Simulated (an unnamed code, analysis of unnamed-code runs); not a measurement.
# Migration in VPO5 (Cc): V_O hop (2.7 Å), charge 0, part 4 of 5

Wanted: path and barrier of a jump of O in VPO5 (Cc) at charge 0. The case: V_O hop (2.7 Å), in a cell of 28 host atoms with 1 O taken out.

unnamed code; plane-wave PAW DFT, PBEsol; nudged elastic band between two relaxed defect structures.

So far, barrier forward (eV): step 4 (nudged elastic band, charge 0) 2.77.

## (5) Single point at the start point, r2SCAN

Three single points with a meta-GGA, at its higher cutoff of 500 eV, show what it does to the barrier on the path found. The start is shown; top and end are run alike.

This step: plane-wave PAW DFT, r2SCAN; single point of a defect supercell on a structure of the PBEsol path.

q0.start.r2scan/input.yaml

```yaml
crystal:
  lattice:
    - [7.23135339, 0.0, 0.0231586]
    - [0.0, 7.01126236, 0.0]
    - [-3.25407702, 0.0, 6.49855959]
  atoms:
    - { symbol: V, position: [0.23818659, 0.73671949, 0.48166603] }
    - { symbol: V, position: [0.70714501, 0.22356625, 0.46029137] }
[... 2 atom lines left out ...]
    - { symbol: P, position: [0.00923584, 0.87610376, 0.7610349] }
    - { symbol: P, position: [0.46861351, 0.41738479, 0.71535555] }
[... 3 atom lines left out ...]
    - { symbol: O, position: [0.65782689, 0.51478663, 0.91112159] }
[... 1 atom line left out ...]
    - { symbol: O, position: [0.33758353, 0.50080491, 0.08958428] }
[... 1 atom line left out ...]
    - { symbol: O, position: [0.16755258, 0.98117789, 0.41489549] }
[... 1 atom line left out ...]
    - { symbol: O, position: [0.43523347, 0.73369754, 0.38504519] }
[... 3 atom lines left out ...]
    - { symbol: O, position: [0.12226224, 0.74656118, 0.67481529] }
[... 1 atom line left out ...]
    - { symbol: O, position: [0.36628794, 0.28213056, 0.81682443] }
[... 1 atom line left out ...]
    - { symbol: O, position: [0.06564534, 0.61271786, 0.31130124] }
[... 1 atom line left out ...]
    - { symbol: O, position: [-0.00821552, 0.34415953, 0.77558053] }
    - { symbol: O, position: [0.51038293, 0.83617956, 0.75762191] }
basis:
  ecutwfc: 500
  xc_grid: 2
hamiltonian:
  xc: r2scan
kpoints:
  mp_grid: { grid: [1, 1, 1] }
scf:
  occupations: { method: fixed }
  max_iter: 60
output:
  forces: true
  eigenvalues: true
checkpoint:
  write: "../q0.start.r2scan.run"
  compress: false
  write_wavefunctions: false
  write_every: 100000
```

Started as:

```bash
$ dft run input.yaml --threads 4 --pin off --max-ram 7536MiB --backend cpu --events-out ev --progress --plain --runs-dir out
```

Numbers of over 12 decimals in the logs are rounded to 6 here.

What it wrote:

```text
[...]
Crystal: 27 atoms, lattice volume = 330.011 Å³
Basis set: ecut = 500 eV, 8377 PW (Γ), exchange–correlation on 108×108×108 points (8 copies of the dense FFT grid, shifted against one another)
Bands: 120, of which v1, the nominal top of the filled ones, is band 93 counted from 1 (92 counted from 0)
Symmetry: 1 space group operations
[...]
k-points: 1
[...]
SCF iter   1: F=—  HF=-25522.226333 eV  |F-HF|=—  |Δ(HF+E_count)|=         —  Δρ=2.77e-2  dr2=3.10e0  dr2_τ=2.41e0  ethr=1.77e-3  ⟨swp⟩=5.0  Hψ=457  notcnv=0  defer=25
[...]
SCF iter  13: F=-25522.319301 eV  HF=-25522.319301 eV  |F-HF|=1.61e-8  |Δ(HF+E_count)|=   3.49e-8  Δρ=3.18e-6  dr2=2.85e-8  dr2_τ=3.14e-9  ethr=5.38e-11  ⟨swp⟩=14.0  Hψ=553  notcnv=0
SCF 1 converged in 13 iterations: F = -25522.319301 eV  dr2 = 2.85e-8
[...]
SCF converged after 13 iterations
Free energy (F): -25522.319301 eV
[...]
Internal energy: -25522.319301 eV  (E = F + TS)
E sigma→0 (E₀):  -25522.319301 eV
Fermi energy:    4.419337 eV
[...]
--- Forces (eV/Å), atoms counted from 1 ---
  atom   1  V     -0.19192642    -0.36781245    -0.24097706
  atom   2  V     -0.15072168    -0.10071993    -0.28947266
  [... 2 atoms left out ...]
  atom   5  P      0.03023297    -0.07522124     0.01483059
  atom   6  P      0.11119426    -0.35686098     0.22889726
  [... 3 atoms left out ...]
  atom  10  O     -0.11128210    -0.18145270    -0.20274527
  [... 3 atoms left out ...]
  atom  14  O     -0.13340669     0.32125761    -0.24552241
  [... 1 atom left out ...]
  atom  16  O      0.31225041    -0.18002492    -0.25803305
  [... 3 atoms left out ...]
  atom  20  O     -0.33186368     0.21947598     0.17549769
  [... 1 atom left out ...]
  atom  22  O      0.23190508     0.12366388    -0.13952287
  [... 1 atom left out ...]
  atom  24  O      0.08971920     0.19601543     0.16054306
  [... 2 atoms left out ...]
  atom  27  O      0.15497767     0.06317732     0.27965691
  max |Σ_I F_I| component: 2.09e-3 eV/Å
--- Band table (eV) ---
[...]
```

Elapsed: 4.5 s, on 4 threads of Arm Neoverse V1, shared host; peak memory 0.59 GiB.

This step gave:

- free energy: -25522.3193 eV

## (6) Barrier from single points, r2SCAN

Analysis of the runs above: barrier from r2SCAN single points on the PBEsol path.

It gives:

| Property | Result |
| --- | --- |
| barrier forward | 3.064 eV |
| barrier backward | 3.004 eV |
| end less start | 0.05945 eV |

This gives 3.064 eV against the band's 2.771 eV.

## (7) Single point at the top of the path, PBEsol

A single point at the top of the band gives the levels near the gap and the populations there.

This step: plane-wave PAW DFT, PBEsol; single point of a defect supercell on a structure of the PBEsol path.

q0.top.probe/input.yaml

```yaml
crystal:
  lattice:
    - [7.23135339, 0.0, 0.0231586]
    - [0.0, 7.01126236, 0.0]
    - [-3.25407702, 0.0, 6.49855959]
  atoms:
    - { symbol: V, position: [0.20993326, 0.7280171, 0.4463995] }
    - { symbol: V, position: [0.70989743, 0.2289268, 0.45484655] }
[... 2 atom lines left out ...]
    - { symbol: P, position: [0.00198888, 0.873289, 0.74734299] }
    - { symbol: P, position: [0.47555504, 0.40323841, 0.73365744] }
[... 3 atom lines left out ...]
    - { symbol: O, position: [0.65128357, 0.51186408, 0.91494443] }
[... 1 atom line left out ...]
    - { symbol: O, position: [0.34441425, 0.49169982, 0.07996747] }
[... 1 atom line left out ...]
    - { symbol: O, position: [0.17767577, 0.97987786, 0.43519468] }
[... 1 atom line left out ...]
    - { symbol: O, position: [0.42414631, 0.70306156, 0.3835704] }
[... 3 atom lines left out ...]
    - { symbol: O, position: [0.21264786, 0.64660691, 0.67121506] }
[... 1 atom line left out ...]
    - { symbol: O, position: [0.37416114, 0.25829568, 0.81849479] }
[... 1 atom line left out ...]
    - { symbol: O, position: [0.00457503, 0.65153406, 0.25663086] }
[... 1 atom line left out ...]
    - { symbol: O, position: [-0.00440422, 0.34218337, 0.7872554] }
    - { symbol: O, position: [0.54628952, 0.86192824, 0.77797314] }
basis:
  ecutwfc: 420
  xc_grid: 2
hamiltonian:
  xc: pbesol
kpoints:
  mp_grid: { grid: [1, 1, 1] }
scf:
  occupations: { method: fixed }
  max_iter: 60
output:
  forces: true
  eigenvalues: true
  eigenstates: { localisation: true }
  populations: true
  write_density: true
  write_potential: true
  volumetric_format: npy
  elf: true
checkpoint:
  write: "../q0.top.probe.run"
  compress: false
  write_wavefunctions: false
  write_every: 100000
```

What it wrote:

```text
[...]
Crystal: 27 atoms, lattice volume = 330.011 Å³
Basis set: ecut = 420 eV, 6445 PW (Γ), exchange–correlation on 100×96×100 points (8 copies of the dense FFT grid, shifted against one another)
Bands: 120, of which v1, the nominal top of the filled ones, is band 93 counted from 1 (92 counted from 0)
Symmetry: 1 space group operations
[...]
k-points: 1
[...]
SCF iter   1: F=—  HF=-25166.845884 eV  |F-HF|=—  |Δ(HF+E_count)|=         —  Δρ=2.10e-2  dr2=1.54e0  ethr=1.77e-3  ⟨swp⟩=5.0  Hψ=441  notcnv=0  defer=23
[...]
SCF iter  16: F=-25166.480906 eV  HF=-25166.480906 eV  |F-HF|=5.22e-8  |Δ(HF+E_count)|=   2.03e-8  Δρ=4.36e-6  dr2=8.09e-8  ethr=5.38e-11  ⟨swp⟩=7.0  Hψ=755  notcnv=0
SCF 1 converged in 16 iterations: F = -25166.480906 eV  dr2 = 8.09e-8
[...]
SCF converged after 16 iterations
Free energy (F): -25166.480906 eV
[...]
atom  14  O      0.00270862     0.00403703     0.00109406
  [... 1 atom left out ...]
  atom  16  O     -0.00227506    -0.00090791     0.00247357
  [... 3 atoms left out ...]
  atom  20  O     -0.01065982    -0.00749883    -0.01396490
  [... 1 atom left out ...]
  atom  22  O     -0.00422166     0.00195415     0.00018313
  [... 1 atom left out ...]
  atom  24  O      0.00439693    -0.00283418    -0.00307341
  [... 2 atoms left out ...]
  atom  27  O      0.00207998     0.00405773    -0.00058650
  max |Σ_I F_I| component: 1.02e-4 eV/Å
--- Band table (eV) ---
[...]
--- Löwdin populations: 27 sites ---
  site symbol       q [e]
     0      V     11.6693
     1      V     11.6312
  [... 2 atoms left out ...]
     4      P      3.2925
     5      P      3.2479
  [... 3 atoms left out ...]
     9      O      6.6593
  [... 3 atoms left out ...]
    13      O      6.6562
  [... 1 atom left out ...]
    15      O      6.6976
  [... 3 atoms left out ...]
    19      O      6.5240
  [... 1 atom left out ...]
    21      O      6.6809
  [... 1 atom left out ...]
    23      O      6.4515
  [... 2 atoms left out ...]
    26      O      6.2818
  spilling = 0.009674 (of n_electrons = 186.000000)
[key lines of the parts left out:]
Fermi energy:    5.267753 eV
```

Wall time 3.3 s (4 threads); peak memory 0.46 GiB; 11 s of CPU time.

Numbers from this step:

* free energy: -25166.4809 eV

From eigenstates.tsv, first k-point; energies on the run's zero. The participation number counts the atoms that a state is spread over, of 27; bands count from 0.

| spin | band | energy (eV) | occupation | participation | largest share on | share |
| --- | --- | --- | --- | --- | --- | --- |
| both | 87 | 3.410 | 2.00 | 10.1 | O12 | 0.20 |
| both | 88 | 3.495 | 2.00 | 9.1 | O23 | 0.23 |
| both | 89 | 3.632 | 2.00 | 10.2 | O19 | 0.18 |
| both | 90 | 3.757 | 2.00 | 13.3 | O15 | 0.13 |
| both | 91 | 3.807 | 2.00 | 5.8 | O20 | 0.36 |
| both | 92 | 5.268 | 2.00 | 11.0 | P5 | 0.20 |
| both | 93 | 5.962 | 0.00 | 3.9 | V3 | 0.36 |
| both | 94 | 6.325 | 0.00 | 5.2 | V4 | 0.36 |
| both | 95 | 6.542 | 0.00 | 2.7 | V2 | 0.59 |
| both | 96 | 6.772 | 0.00 | 12.2 | V3 | 0.17 |
| both | 97 | 7.199 | 0.00 | 4.8 | V4 | 0.32 |

Under PBEsol at the zone centre alone, the highest filled state is spread over 11 of 27 atoms, and the lowest empty one, 0.69 eV above it, is spread over 4 of 27 atoms.

Löwdin populations of the atoms near the centre, and their excess over far atoms of the same element, which can also hold differences between inequivalent host sites (the log counts sites from 0):

| atom | distance from the centre (Å) | electrons | excess |
| --- | --- | --- | --- |
| O20 | 0.44 | 6.524 | -0.123 |
| V1 | 1.44 | 11.669 | 0.056 |
| P6 | 2.23 | 3.248 | 0.437 |
| O24 | 2.42 | 6.451 | -0.196 |
| O27 | 2.68 | 6.282 | -0.365 |
| O16 | 2.76 | 6.698 | 0.050 |
| P5 | 2.80 | 3.292 | 0.482 |
| O14 | 2.81 | 6.656 | 0.009 |

Electrostatic potential energy in the bc plane at fractional x = 0.225, through the centre, with atoms of V and O within 0.45 Å of it. With pseudopotentials it is smooth inside the atoms' cores, unlike the true potential.

Values in eV, 11 rows by 16 columns, each cell a mean:
```
-28 -13 -12 -27 -23 -26  -9   6  10  11  12  11  10  10   6 -20
 -4   4   3  -8 -13  -7   4   9  11  11  11  11  10   9   8   0
 11  11  10   8   7   8  10  11  10   0 -11  -3   9  10  10  10
 11  12  12  11  11  10  10  10   7 -21 -29 -25   5   9  10  11
  9  11  11  11  11  10  10  10   9   0 -15 -17  -8   1   7   7
-22   3   9  10  10  10  10  10   7  -2 -23 -24 -25 -19  -8 -25
-13   4   8   9  10  11  11  10   8   0 -19 -25 -24 -14  -3 -16
  8   8   8   5   5  10  11  11  10   8   3  -2  -1   5   8   9
 10  10   7  -9 -13   6  11  11  11  11  10  10  10  10  11  11
 11  10   7   0  -4   2   7   9  10  11  11  11  11  11  11  11
 -1   4  -6 -23 -25 -23  -5   4   6  10  11  11  11  11  11   5
```
Columns run along b (7.0 Å; values clipped at the 3rd and 97th percentile), rows up along c (7.3 Å). Atoms in or near the plane, at fractional coordinates: V at (0.73, 0.45), V at (0.26, 0.96), O at (0.01, 0.91), O at (0.98, 0.44), O at (0.65, 0.67).

Valence density in the bc plane at fractional x = 0.225, through the centre, with atoms of V and O within 0.45 Å of it. It is the smooth field of the valence electrons, not physical close to the nuclei.

Values in e/Å³, 11 rows by 16 columns, each cell a mean:
```
 4  2  1  6 11  5  1  0  0  0  0  0  0  0  1  3
 1  1  0  1  1  1  0  0  0  0  0  0  0  0  0  1
 0  0  0  0  0  0  0  0  0  1  2  1  0  0  0  0
 0  0  0  0  0  0  0  0  0  3  6  4  1  0  0  0
 0  0  0  0  0  0  0  0  0  1  2  2  1  0  0  0
 3  1  0  0  0  0  0  0  0  0  3  9  8  2  1  4
 2  1  0  0  0  0  0  0  0  0  2  7  6  1  1  2
 0  0  0  1  1  0  0  0  0  0  0  0  0  0  0  0
 0  0  0  2  2  1  0  0  0  0  0  0  0  0  0  0
 0  0  0  1  1  0  0  0  0  0  0  0  0  0  0  0
 1  1  1  3  6  3  1  1  1  0  0  0  0  0  0  1
```
Columns run along b (7.0 Å), rows up along c (7.3 Å). Atoms in or near the plane, at fractional coordinates: V at (0.73, 0.45), V at (0.26, 0.96), O at (0.01, 0.91), O at (0.98, 0.44), O at (0.65, 0.67).

ELF in the bc plane at fractional x = 0.225, through the centre, with atoms of V and O within 0.45 Å of it. It is the smooth field of the valence electrons, not physical close to the nuclei.

Ten even steps from '0' (0.01) to '9' (0.85), each cell a mean:
```
99548885157630001599
89626873023200001489
98512321000001001268
65212321000366411135
11025642003899841111
00036642005998972000
00013431015975983000
42000110014788851013
97200000112454431168
99510000011125774389
99610000000038886488
98410000000027885399
85213431000002552279
31158985100001100135
01389996100001110001
01489995100000000000
00378862012100000000
10123321267520000012
74113531489841000157
98338883389851000489
```
Columns run along b (7.0 Å), rows up along c (7.3 Å). Atoms in or near the plane, at fractional coordinates: V at (0.73, 0.45), V at (0.26, 0.96), O at (0.01, 0.91), O at (0.98, 0.44), O at (0.65, 0.67).

The distance between the highest filled and the lowest empty level goes from 1.24 eV at the start to 0.69 eV at the top.

(Continued in part 5 of 5.)

[Logs are printed without paths, hosts, clocks, repeated set-up lines and the standing remarks that a program may print on its own settings, such as how far it seeks lower states.]

[Hosts, paths, dates, database ids (printed as entryN), source tags and the programs' standing remarks are cut or masked in the printed files.]
